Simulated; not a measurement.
**GaN/AlN: band offsets and transmission through a thin layer**

Is the second crystal in GaN/AlN a barrier for electrons, for holes, or both? The lead is GaN zinc blende(111) and the layer set into it AlN zinc blende(111), on a common net of side 3.217 Å (+0.0 % and +3.4 % against typed lattice constants near PBE's). Layer spacings come from each crystal relaxed along the normal on that net, and the joins take bond lengths estimated from both crystals. The first steps treat the bulk crystals alone. PBEsol has lattice constants of its own, so the true strain differs. A measured valence offset exists (0.60 eV, GaN higher) and is compared at the end.

Calculated with an electronic-structure code; PBEsol DFT, plane waves, PAW files, in the first sound run; inputs show where later runs differ.

Most raw output is cut from this account.

## 1. Starting point

Symmetry: F-43m, No. 216, cubic system. The conventional cell has a = 4.550 Å, b = 4.550 Å, c = 4.550 Å, α = 90.00°, β = 90.00°, γ = 90.00°. Ga has 4 N at 1.97 Å nearest. Nearest to N lie 4 Ga at 1.97 Å. Farther neighbours and most contacts between anions are not listed.

## 2. Relaxing along the normal, strain -0.0001, crystal GaN zinc blende(111)

The crystal is held to the common net and relaxed along the normal.

Input file input.yaml:

```yaml
crystal:
  lattice:
    - [3.217, 0.0, 0.0]
    - [-1.6085, 2.786003724, 0.0]
    - [0.0, 0.0, 7.8814070448]
  atoms:
    - { symbol: Ga, position: [0.0, 0.0, 0.0] }
    - { symbol: "N", position: [0.0, 0.0, 0.25] }
    - { symbol: Ga, position: [0.3333333333, 0.6666666667, 0.3333333333] }
    - { symbol: "N", position: [0.3333333333, 0.6666666667, 0.5833333333] }
    - { symbol: Ga, position: [0.6666666667, 0.3333333333, 0.6666666667] }
    - { symbol: "N", position: [0.6666666667, 0.3333333333, 0.9166666667] }
kpoints:
  mp_grid: { grid: [8, 8, 4] }
scf:
  occupations: { method: fixed }
  max_iter: 120
hamiltonian:
  xc: pbesol
output: {}
relax:
  f_tol: 0.01
  max_steps: 40
  cell: { fix: [a, b, angles] }
```

On the command line:

```
$ dft run input.yaml --threads 4 --pin off --max-ram 16384MiB --backend cpu --events-out ev --progress --plain --runs-dir out
```

It took 9.4 s on 4 threads of Arm Neoverse V2, shared host; peak memory 0.37 GiB; 33 s of CPU time.

Step by step:

| step | energy less that of the first step (eV) | largest force component (eV/Å) | pressure (GPa) | volume (Å³) |
| --- | --- | --- | --- | --- |
| 1 | 0.0000 | 0.0011 | -5.99 | 70.64 |
| 2 | -0.0238 | 0.0352 | -3.72 | 69.70 |
| 3 | -0.0253 | 0.0227 | -3.20 | 69.50 |
| 4 | -0.0253 | 0.0006 | -3.19 | 69.50 |
| 5* | -0.0224 | 0.0001 | -3.26 | 69.50 |
| 6 | -0.0225 | 0.0001 | -3.21 | 69.48 |
| 7* | -0.0224 | 0.0000 | -3.21 | 69.48 |

Relaxation steps marked * repeat the geometry before them on a plane-wave basis chosen anew for their cell, so energy and pressure can jump there.

Forces are held to the 18 operations that the run works with; a distortion that breaks them can't arise in this run.

| cell as run | before | after | change |
| --- | --- | --- | --- |
| a (Å) | 3.217 | 3.217 | +0.0 % |
| b (Å) | 3.217 | 3.217 | +0.0 % |
| c (Å) | 7.881 | 7.752 | -1.6 % |
| volume (Å³/atom) | 11.77 | 11.58 | -1.6 % |

The relaxed structure:

```xyz
6
Lattice="3.2170 0.0000 0.0000 -1.6085 2.7860 0.0000 0.0000 0.0000 7.7518" Properties=species:S:1:pos:R:3 pbc="T T T"
Ga    0.0000    0.0000   -0.0062
N     0.0000    0.0000    1.9441
Ga    0.0000    1.8573    2.5778
N     0.0000    1.8573    4.5281
Ga    1.6085    0.9287    5.1617
N     1.6085    0.9287    7.1120
```

Numbers from this step:

```yaml
free_energy: -12368.4809 eV
fermi_energy: 9.400 eV
pressure: -3.207 GPa
```

The relaxation ends with a largest force component of 3.1e-5 eV/Å.

## 3. The bulk crystal and its band edges, strain -0.0001, crystal GaN zinc blende(111)

The band edges of this cell are searched, off the mesh as well.

Input file input.yaml:

```yaml
crystal:
  lattice:
    - [3.217, 0.0, 0.0]
    - [-1.6085, 2.786003724, 0.0]
    - [0.0, 0.0, 7.7518099976]
  atoms:
    - { symbol: Ga, position: [0.0, 0.0, -0.0007955504] }
    - { symbol: "N", position: [0.0, 0.0, 0.2507955504] }
    - { symbol: Ga, position: [0.3333333333, 0.6666666667, 0.332537783] }
    - { symbol: "N", position: [0.3333333333, 0.6666666667, 0.5841288837] }
    - { symbol: Ga, position: [0.6666666667, 0.3333333333, 0.6658711163] }
    - { symbol: "N", position: [0.6666666667, 0.3333333333, 0.917462217] }
kpoints:
  mp_grid: { grid: [12, 12, 4] }
  band_path: { path: [VBM, CBM], npoints: 24 }
scf:
  occupations: { method: fixed }
  max_iter: 120
hamiltonian:
  xc: pbesol
output:
  eigenvalues: true
checkpoint:
  write: GaN.run
  compress: false
  write_wavefunctions: false
```

It took 7.7 s on 4 threads; peak memory 0.39 GiB.

Numbers from this step:

* free energy: -12368.4816 eV
* Fermi energy: 9.399 eV
* gap on the k-mesh: 1.516 eV
* gap on path: 1.516 eV, by band count; negative where bands overlap
* edge places on path: 0, 0 1/A along the path

Levels at VBM (eV): -5.34, -5.34, -0.88, -0.88, -0.88, -0.88, -0.10, -0.10, 0.00, 1.52, 4.13, 4.13.

The searched edges give 1.52 eV, as on the mesh.

## 4. Relaxing along the normal, strain 0.034, crystal AlN zinc blende(111)

System of this step: AlN. Symmetry: R3m, No. 160, trigonal system. Conventional cell: a = 3.217 Å, b = 3.217 Å, c = 7.440 Å, α = 90.00°, β = 90.00°, γ = 120.00°. Al has 4 N at 1.86 to 1.96 Å nearest. N has 4 Al at 1.86 to 1.96 Å nearest. Farther neighbours and most contacts between anions are not listed.

Input file input.yaml:

```yaml
crystal:
  lattice:
    - [3.217, 0.0, 0.0]
    - [-1.6085, 2.786003724, 0.0]
    - [0.0, 0.0, 7.4397340888]
  atoms:
    - { symbol: Al, position: [0.0, 0.0, 0.0] }
    - { symbol: "N", position: [0.0, 0.0, 0.25] }
    - { symbol: Al, position: [0.3333333333, 0.6666666667, 0.3333333333] }
    - { symbol: "N", position: [0.3333333333, 0.6666666667, 0.5833333333] }
    - { symbol: Al, position: [0.6666666667, 0.3333333333, 0.6666666667] }
    - { symbol: "N", position: [0.6666666667, 0.3333333333, 0.9166666667] }
kpoints:
  mp_grid: { grid: [8, 8, 4] }
scf:
  occupations: { method: fixed }
  max_iter: 120
hamiltonian:
  xc: pbesol
output: {}
relax:
  f_tol: 0.01
  max_steps: 40
  cell: { fix: [a, b, angles] }
```

It took 3.4 s on 4 threads; peak memory 0.38 GiB.

Step by step:

| step | energy less that of the first step (eV) | largest force component (eV/Å) | pressure (GPa) | volume (Å³) |
| --- | --- | --- | --- | --- |
| 1 | 0.0000 | 0.5467 | -9.57 | 66.68 |
| 2 | -0.0154 | 0.3791 | -10.12 | 66.80 |
| 3 | -0.0304 | 0.0279 | -10.82 | 66.92 |
| 4 | -0.0303 | 0.0005 | -11.03 | 66.99 |
| 5* | -0.0314 | 0.0007 | -11.00 | 66.99 |

Relaxation steps marked * repeat the geometry before them on a plane-wave basis chosen anew for their cell, so energy and pressure can jump there.

The run keeps the 18 symmetry operations that it works with, so distortions that break them were not tested.

| conventional cell, symmetrised | before | after | change |
| --- | --- | --- | --- |
| a (Å) | 3.217 | 3.217 | +0.0 % |
| b (Å) | 3.217 | 3.217 | +0.0 % |
| c (Å) | 7.440 | 7.475 | +0.5 % |
| volume (Å³/atom) | 11.11 | 11.17 | +0.5 % |

The atoms that moved most (Å, as changes of fractional coordinates times the final cell):

| atom | dx | dy | dz | length |
| --- | --- | --- | --- | --- |
| Al3 | 0.000 | 0.000 | -0.017 | 0.017 |
| N2 | 0.000 | 0.000 | 0.017 | 0.017 |
| N4 | 0.000 | 0.000 | 0.017 | 0.017 |
| Al5 | 0.000 | 0.000 | -0.017 | 0.017 |
| Al1 | 0.000 | 0.000 | -0.017 | 0.017 |
| N6 | 0.000 | 0.000 | 0.017 | 0.017 |

Final coordinates:

```xyz
6
Lattice="3.2170 0.0000 0.0000 -1.6085 2.7860 0.0000 0.0000 0.0000 7.4750" Properties=species:S:1:pos:R:3 pbc="T T T"
Al    0.0000    0.0000   -0.0166
N     0.0000    0.0000    1.8854
Al    0.0000    1.8573    2.4750
N     0.0000    1.8573    4.3770
Al    1.6085    0.9287    4.9667
N     1.6085    0.9287    6.8687
```

Numbers from this step:

- free energy: -2717.4683 eV
- Fermi energy: 6.426 eV
- pressure: -11.00 GPa

The relaxation ends with a largest force component of 6.5e-4 eV/Å.

## 5. The bulk crystal and its band edges, strain 0.034, crystal AlN zinc blende(111)

The band edges of the next crystal.

Input file input.yaml:

```yaml
crystal:
  lattice:
    - [3.217, 0.0, 0.0]
    - [-1.6085, 2.786003724, 0.0]
    - [0.0, 0.0, 7.4749664034]
  atoms:
    - { symbol: Al, position: [0.0, 0.0, -0.0022247565] }
    - { symbol: "N", position: [0.0, 0.0, 0.2522247565] }
    - { symbol: Al, position: [0.3333333333, 0.6666666667, 0.3311085769] }
    - { symbol: "N", position: [0.3333333333, 0.6666666667, 0.5855580898] }
    - { symbol: Al, position: [0.6666666667, 0.3333333333, 0.6644419102] }
    - { symbol: "N", position: [0.6666666667, 0.3333333333, 0.9188914231] }
kpoints:
  mp_grid: { grid: [12, 12, 4] }
  band_path: { path: [VBM, CBM], npoints: 24 }
scf:
  occupations: { method: fixed }
  max_iter: 120
hamiltonian:
  xc: pbesol
output:
  eigenvalues: true
checkpoint:
  write: AlN.run
  compress: false
  write_wavefunctions: false
```

It took 4.4 s on 4 threads; peak memory 0.38 GiB.

This step gave:

* free energy: -2717.4684 eV
* gap on the k-mesh: 2.865 eV
* gap on path: 2.865 eV, by band count; negative where bands overlap
* edge places on path: 0, 1.128 1/A along the path

The electronic bands at the labelled points (eV, zero at the Fermi level (highest filled level under fixed occupations); v1 is the highest filled band, c1 the lowest empty one):

| point | v4 | v3 | v2 | v1 | c1 | c2 | c3 | c4 |
| --- | --- | --- | --- | --- | --- | --- | --- | --- |
| VBM | -0.82 | -0.37 | -0.37 | 0.00 | 3.20 | 5.76 | 5.76 | 9.69 |
| halfway | -1.68 | -0.89 | -0.79 | -0.42 | 4.87 | 5.50 | 7.04 | 8.03 |
| CBM | -1.67 | -1.67 | -1.17 | -1.17 | 2.86 | 6.45 | 6.45 | 7.86 |

The searched edges give 2.86 eV, as on the mesh.

## 6. Transmission through the layer, stack GaN 14 / AlN 4, barrier thickness 5 Å

This step: PBEsol DFT, plane waves, PAW files; ballistic transmission by layer matching, the first crystal as both leads.

System of this step: GaN (14) / AlN (4). The cell holds 18 atoms: 9 N, 7 Ga and 2 Al. Cell: a = 3.217 Å, b = 3.217 Å, c = 23.071 Å, α = 90.0°, β = 90.0°, γ = 120.0°. Regions: 0: GaN, 14 atoms (7 N and 7 Ga); 1: AlN, 4 atoms (2 N and 2 Al). The structure's axis is c.

The layer is set into the first crystal, whose middle serves as both leads. T(E) is solved over a window about the lead's gap, at the wavevectors (0, 0).

Input file input.yaml:

```yaml
crystal:
  lattice:
    - [3.217, 0.0, 0.0]
    - [-1.6085, 2.786003724, 0.0]
    - [0.0, 0.0, 23.0708675967]
  atoms:
    - { symbol: "N", position: [0.0, 0.0, 0.0] }
    - { symbol: Ga, position: [0.3333333333, 0.6666666667, 0.0274653848] }
    - { symbol: "N", position: [0.3333333333, 0.6666666667, 0.1119999781] }
    - { symbol: Ga, position: [0.6666666667, 0.3333333333, 0.1394653629] }
    - { symbol: "N", position: [0.6666666667, 0.3333333333, 0.2239999562] }
    - { symbol: Ga, position: [0.0, 0.0, 0.251465341] }
    - { symbol: "N", position: [0.0, 0.0, 0.3359999343] }
    - { symbol: Ga, position: [0.3333333333, 0.6666666667, 0.3634653191] }
    - { symbol: "N", position: [0.3333333333, 0.6666666667, 0.4479999125] }
    - { symbol: Ga, position: [0.6666666667, 0.3333333333, 0.4754652972] }
    - { symbol: "N", position: [0.6666666667, 0.3333333333, 0.5599998906] }
    - { symbol: Ga, position: [0.0, 0.0, 0.5874652753] }
    - { symbol: "N", position: [0.0, 0.0, 0.6719998687] }
    - { symbol: Ga, position: [0.3333333333, 0.6666666667, 0.6994652535] }
    - { symbol: "N", position: [0.3333333333, 0.6666666667, 0.783170124] }
    - { symbol: Al, position: [0.6666666667, 0.3333333333, 0.8087284999] }
    - { symbol: "N", position: [0.6666666667, 0.3333333333, 0.8911702006] }
    - { symbol: Al, position: [0.0, 0.0, 0.9167285765] }
kpoints:
  mp_grid: { grid: [12, 12, 1] }
scf:
  occupations: { method: fixed }
  max_iter: 120
hamiltonian:
  xc: pbesol
output:
  eigenvalues: true
  transmission:
    leads: [[6, 8]]
    kpoints: [[0.0, 0.0]]
    e_range: [-1.5, 3.5]
    de: 0.06
  write_potential: true
  write_density: true
  volumetric_format: npy
```

It took 11 s on 4 threads; peak memory 0.79 GiB.

This step gave:

* free energy: -30671.4277 eV
* Fermi energy: 8.794 eV
* gap on the k-mesh: 1.796 eV
* potential step in the lower lead: 20.7 meV
* slowest decay in the lead, at its filling level: 0.1167 Å⁻¹

One spin. Table of transmission, mean over the listed wavevectors by energy, zero at the highest filled level on the SCF mesh:

energy (eV), transmission, mean over the listed wavevectors and a bar:
```
    -1.50      0.733 ###########################
    -1.38      0.717 ##########################
    -1.26      0.703 ##########################
    -1.08      0.683 #########################
    -0.96      0.679 #########################
    -0.84      0.690 #########################
    -0.72      0.681 #########################
    -0.54      0.644 ########################
    -0.42      0.616 #######################
    -0.30      0.583 #####################
    -0.18      0.537 ####################
     0.00      0.398 ###############
     0.12      0.063 ##
     0.24      0.000 
     0.36      0.000 
     0.54      0.000 
     0.66      0.000 
     0.78      0.000 
     0.90      0.000 
     1.08      0.000 
     1.20      0.000 
     1.32      0.000 
     1.44      0.000 
     1.62      0.000 
     1.74      0.242 #########
     1.86      0.388 ##############
     1.98      0.474 #################
     2.16      0.560 #####################
     2.28      0.605 ######################
     2.40      0.644 ########################
     2.52      0.678 #########################
     2.70      0.723 ###########################
     2.82      0.748 ###########################
     2.94      0.770 ############################
     3.06      0.788 #############################
     3.24      0.807 ##############################
     3.36      0.815 ##############################
     3.48      0.818 ##############################
```

Lower lead, k parallel (0, 0); values up to 1.5 1/Å, a degenerate pair printed once or twice; energies at which all values exceed this have no row. Im kz of the slowest decaying states against energy, zero at the highest filled level on the SCF mesh:

| energy (eV) | decay 1 (Å⁻¹) | decay 2 (Å⁻¹) | decay 3 (Å⁻¹) | decay 4 (Å⁻¹) |
| --- | --- | --- | --- | --- |
| -1.5000 | 0.574 | - | - | - |
| -1.2600 | 0.433 | - | - | - |
| -1.0200 | 0.179 | - | - | - |
| -0.7800 | - | - | - | - |
| -0.4800 | - | - | - | - |
| -0.2400 | 1.50 | - | - | - |
| 0.0000 | 1.47 | 1.50 | - | - |
| 0.2400 | 0.0588 | 0.312 | 1.45 | 1.48 |
| 0.4800 | 0.0965 | 0.434 | 1.42 | 1.47 |
| 0.7200 | 0.113 | 0.515 | 1.39 | 1.45 |
| 1.0200 | 0.116 | 0.586 | 1.36 | 1.43 |
| 1.2600 | 0.104 | 0.629 | 1.32 | 1.41 |
| 1.5000 | 0.0711 | 0.663 | 1.29 | 1.40 |
| 1.7400 | 0.691 | 1.25 | 1.38 | - |
| 1.9800 | 0.713 | 1.21 | 1.36 | - |
| 2.2200 | 0.732 | 1.17 | 1.35 | - |
| 2.5200 | 0.75 | 1.11 | 1.33 | - |
| 2.7600 | 0.761 | 1.06 | 1.31 | - |
| 3.0000 | 0.770 | 1.00 | 1.29 | - |
| 3.2400 | 0.777 | 0.940 | 1.27 | - |

Lower lead, k parallel (0, 0). Re kz of states that move upwards against energy, zero at the highest filled level on the SCF mesh:

| energy (eV) | channel 1 (Å⁻¹) | channel 2 (Å⁻¹) | channel 3 (Å⁻¹) |
| --- | --- | --- | --- |
| -1.50 | -0.318 | - | - |
| -1.38 | -0.301 | - | - |
| -1.26 | -0.284 | - | - |
| -1.08 | -0.258 | - | - |
| -0.96 | -1.12 | -1.12 | -0.241 |
| -0.84 | -0.905 | -0.905 | -0.223 |
| -0.72 | -0.781 | -0.781 | -0.204 |
| -0.54 | -0.629 | -0.629 | -0.175 |
| -0.42 | -0.536 | -0.536 | -0.155 |
| -0.30 | -0.442 | -0.442 | -0.134 |
| -0.18 | -0.340 | -0.340 | -0.110 |
| 0.00 | -0.119 | -0.119 | -0.0684 |
| 0.12 | -0.0182 | - | - |
| 0.24 | - | - | - |
| 0.36 | - | - | - |
| 0.54 | - | - | - |
| 0.66 | - | - | - |
| 0.78 | - | - | - |
| 0.90 | - | - | - |
| 1.08 | - | - | - |
| 1.20 | - | - | - |
| 1.32 | - | - | - |
| 1.44 | - | - | - |
| 1.62 | - | - | - |
| 1.74 | 0.0625 | - | - |
| 1.86 | 0.0986 | - | - |
| 1.98 | 0.128 | - | - |
| 2.16 | 0.169 | - | - |
| 2.28 | 0.195 | - | - |
| 2.40 | 0.220 | - | - |
| 2.52 | 0.245 | - | - |
| 2.70 | 0.284 | - | - |
| 2.82 | 0.310 | - | - |
| 2.94 | 0.336 | - | - |
| 3.06 | 0.364 | - | - |
| 3.24 | 0.406 | - | - |
| 3.36 | 0.436 | - | - |
| 3.48 | 0.468 | - | - |

At the listed wavevectors the lead's channels close after +0.12 eV and open again at +1.68 eV (grid energies). Its valence band reaches above the zero since the cell's top filled level lies under the lead's edge, as confinement in a finite cell can make it. At +1.88 eV, 0.2 eV over the upper of these grid energies, the mean transmission is 0.40, and at -0.08 eV it is 0.48. In the worse lead the potential repeats within 21 meV, which the program lets pass.

(Continued in part 2 of 3.)

[Logs are printed without paths, hosts, clocks, repeated set-up lines and the standing remarks that a program may print on its own settings, such as how far it seeks lower states.]

[Hosts, paths, dates, database ids (printed as entryN), source tags and the programs' standing remarks are cut or masked in the printed files.]
